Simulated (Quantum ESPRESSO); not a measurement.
# The valence band of MoS2 as photoemission sees it, part 3 of 15

What would valence photoemission of MoS2 look like, and what sets its shape?

Quantum ESPRESSO 7.5; DFT, LDA, plane waves, ultrasoft GBRV pseudopotentials, scalar-relativistic (the session's first sound run).

So far. Step 2 (The base run: self-consistent run): At this level the gap is 0.88 eV on the k-mesh of the self-consistent run, which can miss the band edges.

### 4. Projected DOS and spectra

projwfc.x splits the states by atom and shell, which the spectra need, since each shell has its own cross section.

projwfc.in reads:

```
&projwfc
  prefix = 'pes'
  outdir = './tmp'
  filpdos = 'pes'
  ngauss = 0
  degauss = 0.00735
  DeltaE = 0.05
  Emin = -18.55
  Emax = 23.45
/
```

On the command line:

```
> OMP_NUM_THREADS=1 mpirun -n 4 projwfc.x -nk 4 -in projwfc.in > projwfc.out
```

Log:

```text
[banner, memory and clock lines left out]
Program PROJWFC v.7.5 starts

          URL

     ./tmp/pes.save/

     IMPORTANT: XC functional enforced from input :
     Exchange-correlation= PZ
                           (   1   1   0   0   0   0   0)
     Any further DFT definition will be discarded
     Please, verify this is what you really want

     G-vector sticks info

     negative rho (up, down):  7.363E-05 0.000E+00

     Gaussian broadening (read from input): ngauss,degauss=   0    0.007350

     Calling projwave ....

  Problem Sizes
  natomwfc =           21
  nbnd     =           23
  nkstot   =          288
  npwx     =         1556
  nkb      =           54

     Atomic states used for projection
     (read from pseudopotential files):

     state #   1: atom   1 (Mo ), wfc  1 (l=0 m= 1)
     state #   2: atom   1 (Mo ), wfc  2 (l=1 m= 1)
     state #   3: atom   1 (Mo ), wfc  2 (l=1 m= 2)
     state #   4: atom   1 (Mo ), wfc  2 (l=1 m= 3)
     state #   5: atom   1 (Mo ), wfc  3 (l=2 m= 1)
     state #   6: atom   1 (Mo ), wfc  3 (l=2 m= 2)
     state #   7: atom   1 (Mo ), wfc  3 (l=2 m= 3)
     state #   8: atom   1 (Mo ), wfc  3 (l=2 m= 4)
     state #   9: atom   1 (Mo ), wfc  3 (l=2 m= 5)
     state #  10: atom   1 (Mo ), wfc  4 (l=0 m= 1)
     state #  11: atom   1 (Mo ), wfc  5 (l=1 m= 1)
     state #  12: atom   1 (Mo ), wfc  5 (l=1 m= 2)
     state #  13: atom   1 (Mo ), wfc  5 (l=1 m= 3)
     state #  14: atom   2 (S  ), wfc  1 (l=0 m= 1)
     state #  15: atom   2 (S  ), wfc  2 (l=1 m= 1)
     state #  16: atom   2 (S  ), wfc  2 (l=1 m= 2)
     state #  17: atom   2 (S  ), wfc  2 (l=1 m= 3)
     state #  18: atom   3 (S  ), wfc  1 (l=0 m= 1)
     state #  19: atom   3 (S  ), wfc  2 (l=1 m= 1)
     state #  20: atom   3 (S  ), wfc  2 (l=1 m= 2)
     state #  21: atom   3 (S  ), wfc  2 (l=1 m= 3)

 k =   0.0000000000  0.0000000000  0.0000000000
==== e(   1) =   -50.50439 eV ====
     psi = 0.961*[#   1]+0.015*[#  10]+0.009*[#  19]+0.009*[#  15]+0.002*[#  14]
          +0.002*[#  18]+0.002*[#   5]
    |psi|^2 = 1.000
==== e(   2) =   -24.72928 eV ====
     psi = 0.972*[#   2]+0.010*[#  11]+0.005*[#  14]+0.005*[#  18]+0.004*[#  15]
          +0.004*[#  19]
    |psi|^2 = 1.000
==== e(   3) =   -24.48879 eV ====
     psi = 0.485*[#   3]+0.485*[#   4]+0.013*[#  12]+0.013*[#  13]
    |psi|^2 = 1.000
==== e(   4) =   -24.48879 eV ====
     psi = 0.485*[#   3]+0.485*[#   4]+0.013*[#  12]+0.013*[#  13]
    |psi|^2 = 1.000
==== e(   5) =    -4.14647 eV ====
     psi = 0.417*[#  10]+0.280*[#  18]+0.279*[#  14]+0.018*[#   1]+0.002*[#  15]
          +0.002*[#  19]+0.002*[#   5]
    |psi|^2 = 0.999
==== e(   6) =    -2.39682 eV ====
     psi = 0.402*[#  11]+0.289*[#  14]+0.288*[#  18]+0.020*[#   2]
    |psi|^2 = 0.999
==== e(   7) =     3.88600 eV ====
     psi = 0.322*[#  19]+0.320*[#  15]+0.250*[#   5]+0.030*[#  10]+0.024*[#  14]
          +0.024*[#  18]+0.020*[#   1]
    |psi|^2 = 0.990
==== e(   8) =     7.45154 eV ====
     psi = 0.334*[#   8]+0.334*[#   9]+0.082*[#  20]+0.082*[#  21]+0.077*[#  16]
          +0.077*[#  17]
    |psi|^2 = 0.989
==== e(   9) =     7.45154 eV ====
     psi = 0.334*[#   8]+0.334*[#   9]+0.082*[#  20]+0.082*[#  21]+0.077*[#  16]
          +0.077*[#  17]
    |psi|^2 = 0.989
==== e(  10) =     8.59368 eV ====
     psi = 0.283*[#   6]+0.283*[#   7]+0.107*[#  16]+0.107*[#  17]+0.103*[#  20]
          +0.103*[#  21]
    |psi|^2 = 0.986
==== e(  11) =     8.59368 eV ====
     psi = 0.283*[#   6]+0.283*[#   7]+0.107*[#  16]+0.107*[#  17]+0.103*[#  20]
          +0.103*[#  21]
    |psi|^2 = 0.986
==== e(  12) =     9.68197 eV ====
     psi = 0.593*[#  15]+0.307*[#   5]+0.070*[#  19]+0.004*[#   2]+0.003*[#  14]
          +0.002*[#  10]
    |psi|^2 = 0.979
==== e(  13) =     9.73561 eV ====
     psi = 0.559*[#  19]+0.371*[#   5]+0.037*[#  15]+0.003*[#   2]+0.003*[#  18]
          +0.002*[#  10]
    |psi|^2 = 0.977
==== e(  14) =    12.94808 eV ====
     psi = 0.198*[#   6]+0.198*[#   7]+0.168*[#  16]+0.168*[#  17]+0.114*[#  20]
          +0.114*[#  21]+0.001*[#   8]+0.001*[#   9]
    |psi|^2 = 0.963
==== e(  15) =    12.94808 eV ====
     psi = 0.198*[#   6]+0.198*[#   7]+0.168*[#  16]+0.168*[#  17]+0.114*[#  20]
          +0.114*[#  21]+0.001*[#   8]+0.001*[#   9]
    |psi|^2 = 0.963
==== e(  16) =    13.38641 eV ====
     psi = 0.190*[#  20]+0.190*[#  21]+0.155*[#   8]+0.155*[#   9]+0.138*[#  16]
          +0.138*[#  17]+0.009*[#  12]+0.009*[#  13]+0.002*[#   6]+0.002*[#   7]

    |psi|^2 = 0.989
[...]
psi = 0.190*[#  20]+0.190*[#  21]+0.155*[#   8]+0.155*[#   9]+0.138*[#  16]
          +0.138*[#  17]+0.009*[#  12]+0.009*[#  13]+0.002*[#   6]+0.002*[#   7]

[...]
psi = 0.447*[#  10]+0.157*[#  18]+0.152*[#  14]+0.020*[#  15]+0.019*[#  19]
          +0.007*[#   5]
[...]
psi = 0.449*[#  11]+0.177*[#  14]+0.141*[#  18]+0.001*[#  10]
[...]
psi = 0.063*[#  10]+0.056*[#   5]+0.046*[#  18]+0.015*[#  14]+0.006*[#  11]
          +0.003*[#  15]+0.003*[#  19]
[...]
+0.005*[#  21]+0.003*[#  16]+0.003*[#  17]+0.002*[#   8]+0.002*[#   9]

[...]
+0.005*[#  21]+0.003*[#  16]+0.003*[#  17]+0.002*[#   8]+0.002*[#   9]

[...]
+0.004*[#  17]+0.002*[#  20]+0.002*[#  21]
[...]
k =   0.0000000000 -0.1674343739  0.0248351030
[...]
+0.007*[#  10]+0.001*[#   5]+0.001*[#  14]+0.001*[#  18]
[...]
+0.004*[#  19]
[...]
psi = 0.485*[#   3]+0.485*[#   4]+0.013*[#  12]+0.013*[#  13]
[...]
+0.019*[#   1]+0.002*[#  15]+0.002*[#  19]+0.002*[#   5]
[...]
+0.003*[#   7]
[...]
+0.023*[#  18]+0.018*[#   1]+0.002*[#   8]+0.002*[#   9]
[...]
+0.079*[#  17]+0.012*[#  10]+0.005*[#  14]+0.005*[#  18]+0.002*[#  12]
          +0.002*[#  13]+0.001*[#  15]
[...]
+0.079*[#  17]+0.003*[#  12]+0.003*[#  13]
[...]
+0.093*[#  21]+0.049*[#  15]+0.048*[#  19]+0.007*[#  11]
[...]
+0.105*[#  21]
[...]
+0.008*[#  20]+0.008*[#  21]+0.005*[#  12]+0.005*[#  13]+0.004*[#   6]
          +0.004*[#   7]+0.002*[#   2]+0.001*[#   8]+0.001*[#   9]+0.001*[#  14]

[...]
+0.017*[#  16]+0.017*[#  17]+0.006*[#   2]+0.005*[#   6]+0.005*[#   7]
          +0.005*[#  14]+0.005*[#  18]+0.003*[#  11]+0.002*[#  12]+0.002*[#  13]
          +0.001*[#   8]+0.001*[#   9]
[...]
+0.003*[#  19]
[...]
+0.001*[#  15]+0.001*[#  19]
[...]
psi = 0.486*[#   3]+0.486*[#   4]+0.012*[#  12]+0.012*[#  13]
[...]
+0.001*[#   3]+0.001*[#   4]+0.001*[#  11]
[...]
+0.014*[#   7]
[...]
+0.002*[#  12]+0.002*[#  13]
[...]
+0.003*[#  18]
[...]
+0.084*[#  17]+0.008*[#  12]+0.008*[#  13]
[...]
+0.002*[#   7]+0.002*[#  11]
[...]
+0.014*[#  19]+0.011*[#  10]+0.001*[#  11]
[...]
+0.010*[#  11]+0.001*[#   5]
[...]
+0.112*[#  17]+0.003*[#   8]+0.003*[#   9]
[...]
+0.003*[#   6]+0.003*[#   7]+0.002*[#  10]+0.001*[#   1]
[...]
+0.002*[#  15]+0.001*[#   6]+0.001*[#   7]
[...]
k =   0.0000000000 -0.5023031218  0.0745053091
[...]
+0.001*[#  14]+0.001*[#  18]+0.001*[#   5]
[...]
+0.001*[#  17]+0.001*[#  20]+0.001*[#  21]
[...]
+0.002*[#  11]+0.002*[#  15]+0.002*[#  19]
[...]
+0.002*[#  12]+0.002*[#  13]
[...]
+0.015*[#  11]+0.005*[#   5]+0.002*[#   8]+0.002*[#   9]
[...]
+0.004*[#   7]+0.003*[#   5]+0.003*[#  12]+0.003*[#  13]
[...]
k =   0.0000000000 -0.6697374957  0.0993404122
[...]
+0.003*[#  20]+0.003*[#  21]+0.002*[#  15]+0.002*[#  19]
[...]
+0.002*[#  15]+0.001*[#  19]
[...]
+0.005*[#  13]+0.004*[#  10]
[...]
+0.002*[#  16]+0.002*[#  17]
[...]
+0.001*[#   6]+0.001*[#   7]
[...]
k =   0.0000000000 -0.8371718697  0.1241755152
[...]
+0.004*[#  13]+0.004*[#  10]+0.002*[#  14]+0.002*[#  18]
[...]
k =   0.0000000000 -1.0046062436  0.1490106183
[...]
+0.006*[#  19]+0.003*[#  18]+0.002*[#  14]+0.001*[#  10]
[...]
+0.004*[#   7]+0.004*[#   3]+0.004*[#   4]+0.001*[#   1]
[...]
+0.002*[#   1]+0.002*[#   2]+0.001*[#   8]+0.001*[#   9]
[...]
k =   0.0000000000  1.1720406175 -0.1738457213
[...]
+0.005*[#  19]+0.002*[#  16]+0.002*[#  17]+0.001*[#   1]
[...]
+0.003*[#  15]+0.002*[#  19]+0.001*[#  16]+0.001*[#  17]
[...]
+0.007*[#  11]+0.006*[#   5]+0.003*[#   2]+0.002*[#  10]
[...]
k =  -0.1450024213 -0.0837171870  0.0496702061
[...]
psi = 0.485*[#   3]+0.485*[#   4]+0.013*[#  12]+0.013*[#  13]
[...]
k =  -0.1450024213 -0.2511515609  0.0745053091
[...]
psi = 0.486*[#   3]+0.486*[#   4]+0.012*[#  12]+0.012*[#  13]
[...]
k =  -0.1450024213 -0.4185859348  0.0993404122
[...]
k =  -0.1450024213 -0.5860203088  0.1241755152
[...]
k =  -0.1450024213 -0.7534546827  0.1490106183
[...]
k =  -0.1450024213 -0.9208890566  0.1738457213
[...]
k =  -0.1450024213  1.2557578045 -0.1490106182
[...]
+0.002*[#  19]+0.001*[#  15]
[...]
+0.002*[#   7]+0.002*[#  19]
[...]
k =  -0.1450024213  1.0883234306 -0.1241755152
[...]
+0.001*[#  19]+0.001*[#  15]
[...]
+0.001*[#   2]+0.001*[#   8]+0.001*[#   9]+0.001*[#  14]
[...]
+0.069*[#  20]+0.069*[#  21]+0.065*[#  16]+0.065*
[... cut ...]
 = 0.443
[...]
+0.002*[#  16]+0.002*[#  17]
[...]
k =  -0.0000000000  2.0092124872  0.0745053093
[...]
+0.002*[#  15]+0.002*[#  19]
[...]
psi = 0.486*[#   3]+0.486*[#   4]+0.012*[#  12]+0.012*[#  13]
[...]
+0.001*[#  12]+0.001*[#  13]+0.001*[#   1]+0.001*[#   2]
[...]
+0.003*[#  14]+0.001*[#  18]
[...]
+0.017*[#  15]+0.016*[#  11]+0.015*[#   5]+0.005*[#  19]
[...]
k =  -0.0000000000  1.8417781132  0.0993404123
[...]
+0.001*[#  10]
[...]
+0.108*[#  17]+0.001*[#   8]+0.001*[#   9]
[...]
+0.021*[#  18]+0.010*[#  10]+0.006*[#  12]+0.006*[#  13]
[...]
+0.134*[#  21]+0.001*[#   8]+0.001*[#   9]
[...]
+0.005*[#   9]
[...]
+0.001*[#   9]
[...]
+0.002*[#   1]
[...]
+0.002*[#  19]+0.002*[#  14]+0.002*[#  20]+0.002*[#  21]
[...]
+0.007*[#  21]+0.005*[#   3]+0.005*[#   4]
[...]
k =  -0.0000000000  1.6743437393  0.1241755153
[...]
+0.003*[#  20]+0.003*[#  21]+0.002*[#  15]+0.002*[#  19]
[...]
+0.002*[#  17]+0.002*[#  20]+0.002*[#  21]
[...]
+0.003*[#  21]+0.003*[#  11]+0.002*[#   5]
[...]
+0.001*[#   3]+0.001*[#   4]+0.001*[#   6]+0.001*[#   7]
[...]
+0.001*[#  12]+0.001*[#  13]
[...]
+0.114*[#  17]
[...]
+0.001*[#  12]+0.001*[#  13]
[...]
+0.133*[#  21]
[...]
+0.008*[#  11]+0.005*[#   5]+0.004*[#  16]+0.004*[#  17]+0.003*[#  12]
          +0.003*[#  13]
[...]
psi = 0.052*[#  10]+0.035*[#  14]+0.024*[#  11]+0.021*[#  12]+0.021*[#  13]
          +0.020*[#  18]+0.020*[#  19]+0.014*[#  15]+0.007*[#   8]+0.007*[#   9]
          +0.006*[#  16]+0.006*[#  17]+0.001*[#   1]
    |psi|^2 = 0.236
==== e(  20) =    19.65606 eV ====
     psi = 0.138*[#  12]+0.138*[#  13]+0.049*[#  14]+0.047*[#  10]+0.039*[#  18]
          +0.024*[#  11]+0.024*[#  15]+0.019*[#   1]+0.019*[#  19]+0.018*[#   8]
          +0.018*[#   9]+0.012*[#   5]+0.012*[#  16]+0.012*[#  17]+0.005*[#  20]
          +0.005*[#  21]+0.001*[#   6]+0.001*[#   7]
    |psi|^2 = 0.581
==== e(  21) =    20.66933 eV ====
     psi = 0.217*[#  11]+0.046*[#  18]+0.025*[#  12]+0.025*[#  13]+0.021*[#  19]
          +0.021*[#  14]+0.020*[#   6]+0.020*[#   7]+0.017*[#  20]+0.017*[#  21]
          +0.013*[#  15]+0.005*[#  16]+0.005*[#  17]+0.004*[#   5]+0.003*[#   1]

    |psi|^2 = 0.458
==== e(  22) =    21.95956 eV ====
     psi = 0.098*[#  10]+0.013*[#  12]+0.013*[#  13]+0.007*[#  14]+0.006*[#  16]
          +0.006*[#  17]+0.005*[#  11]+0.004*[#   1]+0.004*[#  20]+0.004*[#  21]
          +0.003*[#   5]+0.002*[#  18]+0.002*[#  19]
    |psi|^2 = 0.171
==== e(  23) =    22.60103 eV ====
     psi = 0.219*[#  12]+0.219*[#  13]+0.008*[#  16]+0.008*[#  17]+0.006*[#   8]
          +0.006*[#   9]+0.006*[#  20]+0.006*[#  21]+0.005*[#   3]+0.005*[#   4]

    |psi|^2 = 0.487

 k =  -0.1450024213 -0.0837171870  0.4221967519
==== e(   1) =   -50.50231 eV ====
     psi = 0.945*[#   1]+0.012*[#  12]+0.012*[#  13]+0.010*[#  15]+0.010*[#  19]
          +0.007*[#  10]+0.001*[#   5]+0.001*[#  14]+0.001*[#  18]
    |psi|^2 = 1.000
==== e(   2) =   -24.72523 eV ====
     psi = 0.974*[#   2]+0.008*[#  11]+0.004*[#  14]+0.005*[#  18]+0.004*[#  15]
          +0.004*[#  19]
    |psi|^2 = 1.000
==== e(   3) =   -24.50981 eV ====
     psi = 0.487*[#   3]+0.487*[#   4]+0.009*[#  12]+0.009*[#  13]+0.004*[#  10]

    |psi|^2 = 1.000
==== e(   4) =   -24.49356 eV ====
     psi = 0.486*[#   3]+0.486*[#
```

It took 1.8 s on 4 MPI ranks of Arm Neoverse V2, shared host.

Numbers from this step:

| Property | Result |
| --- | --- |
| zero of energy | valence-band maximum |
| gap from the DOS mesh | 0.882 eV |
| share of occupied states in no projected shell | 0.0076 of the occupied states in the window |

The DOS has structure finer than the step of the table below, so its rows give means over 1 eV, whole bins alone (the curve runs from -16.8 to 9.72 eV). Peaks (eV: height): total -12.9: 4.9, -4.7: 3.96, -4.0: 4.41, 2.1: 4.61; S 3p -4.7: 2.25, -4.0: 2.47, -2.8: 2.28, -2.4: 2.35; Mo 4d -4.0: 1.64, -1.6: 1.99, 1.5: 2.91, 2.0: 2.65; S 3s -12.9: 3.63; Mo 5p -13.1: 0.730, -4.0: 0.169, -2.9: 0.160, 8.7: 0.508.

The DOS by E, zero at the valence-band maximum; means over each step; values in states/eV/cell:

```csv
E (eV),total,S 3p,Mo 4d,S 3s,Mo 5p,Mo 5s
-16,0,0,0,0,0,0
-15,0.240,0.00472,0.00161,0.128,0.0323,0.0730
-14,0.777,0.0166,0.0217,0.434,0.208,0.0953
-13,2.98,0.0392,0.325,2.10,0.466,0.0460
-12,0.00784,5.4e-5,0.00138,0.00624,1.6e-4,3.1e-6
-11,0,0,0,0,0,0
-10,0,0,0,0,0,0
-9,0,0,0,0,0,0
-8,0,0,0,0,0,0
-7,0.379,0.238,0.0812,0.00881,0.0211,0.0275
-6,2.46,1.49,0.727,0.0424,0.104,0.0796
-5,2.16,1.26,0.576,0.139,0.0972,0.0658
-4,2.79,1.58,0.948,0.0808,0.125,0.0319
-3,2.25,1.33,0.758,0.0450,0.0836,0.0118
-2,2.54,1.60,0.751,0.0628,0.0882,0.00716
-1,1.36,0.485,0.784,0.0253,0.0420,0.00811
0,0.0645,0.0245,0.0353,0.00305,4.7e-4,5.5e-4
1,1.28,0.346,0.855,0.0215,0.0102,0.0140
2,3.77,1.26,2.23,0.0788,0.0426,0.0265
3,1.72,0.704,0.834,0.0544,0.0267,0.00397
4,1.22,0.512,0.580,0.0625,0.00569,0.00354
5,0.134,0.0126,0.00711,0.00436,0.00937,0.0460
6,0.804,0.0757,0.0392,0.0402,0.107,0.210
7,1.39,0.117,0.0452,0.0983,0.237,0.234
8,2.23,0.157,0.0666,0.132,0.431,0.205
9,2.22,0.116,0.0643,0.0949,0.413,0.158
```

Sums over each group's atoms; a table of it gives point samples, which can step over narrow peaks. Table of DOS of the group by E, zero at the valence-band maximum; values in states/eV:

```csv
E (eV),Mo1: Mo 4d,S2: S 3p,S3: S 3p,S2: S 3s,S3: S 3s,Mo1: Mo 5p,Mo1: Mo 5s
-16,0,0,0,0,0,0,0
-15,8.0e-4,0.00171,0.00172,0.0601,0.0605,0.0183,0.0797
-14,0.0160,0.00766,0.00770,0.168,0.170,0.155,0.0906
-13,0.472,0.0291,0.0299,1.49,1.51,0.627,0.0567
-12,0,0,0,0,0,0,0
-11,0,0,0,0,0,0,0
-10,0,0,0,0,0,0,0
-9,0,0,0,0,0,0,0
-8,0,0,0,0,0,0,0
-7,0.0217,0.0289,0.0302,0.00194,0.00193,0.00177,0.00509
-6,0.871,0.815,0.837,0.0223,0.0218,0.109,0.0861
-5,0.539,0.563,0.609,0.0501,0.0613,0.0943,0.0469
-4,1.32,1.06,1.05,0.0361,0.0341,0.155,0.0209
-3,0.778,0.659,0.642,0.0174,0.0173,0.113,0.0190
-2,0.311,0.790,0.745,0.0232,0.0201,0.0657,0.00258
-1,0.721,0.204,0.220,0.0113,0.0105,0.0280,0.00803
0,0.0227,0.00711,0.00732,0.00102,0.00101,1.7e-4,3.6e-4
1,0.603,0.137,0.131,0.0105,0.00911,0.00644,0.0146
2,2.52,0.736,0.713,0.0386,0.0388,0.0477,0.0364
3,0.763,0.306,0.323,0.0278,0.0344,0.0312,0.00375
4,0.596,0.223,0.226,0.0414,0.0456,0.00524,0.00433
5,0.00329,0.00391,0.00159,6.1e-4,3.0e-4,0.00383,0.0212
6,0.0398,0.0375,0.0342,0.0123,0.00965,0.0975,0.203
7,0.0392,0.0509,0.0437,0.0317,0.0267,0.216,0.204
8,0.0683,0.0887,0.0766,0.0641,0.0680,0.444,0.175
9,0.0555,0.0486,0.0542,0.0452,0.0459,0.378,0.141
```

This run's widths, added to any smearing of the DOS itself: Gaussian 0.35 eV, Lorentzian 0.05 eV plus 0.05 an eV of depth. The intensity by binding energy, zero at the valence-band maximum; values in % of the maximum within 13 eV:

```csv
binding energy (eV),21.2 eV,100 eV,1486.7 eV,5414.7 eV
-1,0.812,0.909,0.886,0.410
0,3.65,2.92,3.56,1.46
1,52.2,30.8,46.7,17.0
2,52.1,80.1,53.1,20.6
3,64.5,71.8,62.0,23.5
4,84.3,92.9,82.2,32.2
5,49.7,66.9,54.0,24.8
6,58.6,72.3,58.1,23.4
7,10.7,15.0,11.5,5.24
8,1.88,2.94,2.67,1.57
9,0.887,1.93,2.08,1.57
10,0.535,2.09,2.62,2.33
11,0.363,3.60,4.99,4.80
12,-,13.0,18.9,18.7
13,-,67.8,99.4,99.6
14,-,24.3,34.5,36.4
15,-,8.69,12.2,13.4
16,-,2.42,3.39,3.54
```

Maxima picked by a test of local sharpness, so broad peaks and shoulders can be missing; peaks within 0.45 eV of a curve's cut are left out. Valence peaks, by row:

```csv
photon energy (eV),binding energy (eV),height (% of the maximum within 13 eV),main shell,its share (%)
21.2,6.054,59.26,Mo 4d,69.79
21.2,4.604,67.4,Mo 4d,69.42
21.2,3.954,85.12,Mo 4d,73.58
21.2,2.754,72.59,Mo 4d,68.25
21.2,1.504,100,Mo 4d,85.78
100,12.95,68.11,S 3s,94.21
100,6.054,72.92,S 3p,89.19
100,4.654,90.36,S 3p,83.43
100,3.954,93.42,S 3p,87.47
100,2.454,100,S 3p,90.85
1487,12.95,100,S 3s,86.08
1487,6.054,58.66,Mo 4d,57.83
1487,4.654,75.01,Mo 4d,50.93
1487,3.954,82.64,Mo 4d,62.12
1487,2.704,72.5,Mo 4d,55.1
1487,1.504,90.46,Mo 4d,77.71
5415,12.95,100,S 3s,93.27
5415,6.054,23.66,Mo 4d,47.54
5415,4.654,35.96,Mo 4d,35.23
5415,4.004,32.32,Mo 4d,52.43
5415,2.654,28.43,Mo 4d,45.41
5415,1.504,33.17,Mo 4d,70.26
```

(Continued in part 4 of 15.)

[Logs are printed without paths, hosts, clocks, repeated set-up lines and the standing remarks that a program may print on its own settings, such as how far it seeks lower states.]

[Hosts, paths, dates, database ids (printed as entryN), source tags and the programs' standing remarks are cut or masked in the printed files.]

[Maps of the electrostatic potential energy from the unnamed code leave out the sawtooth potential of an applied field or a dipole correction, so their vacuum need not be flat; work functions include it.]

[Peak lists hold at most the 14 tallest peaks of each spectrum; further lines can be left out.]
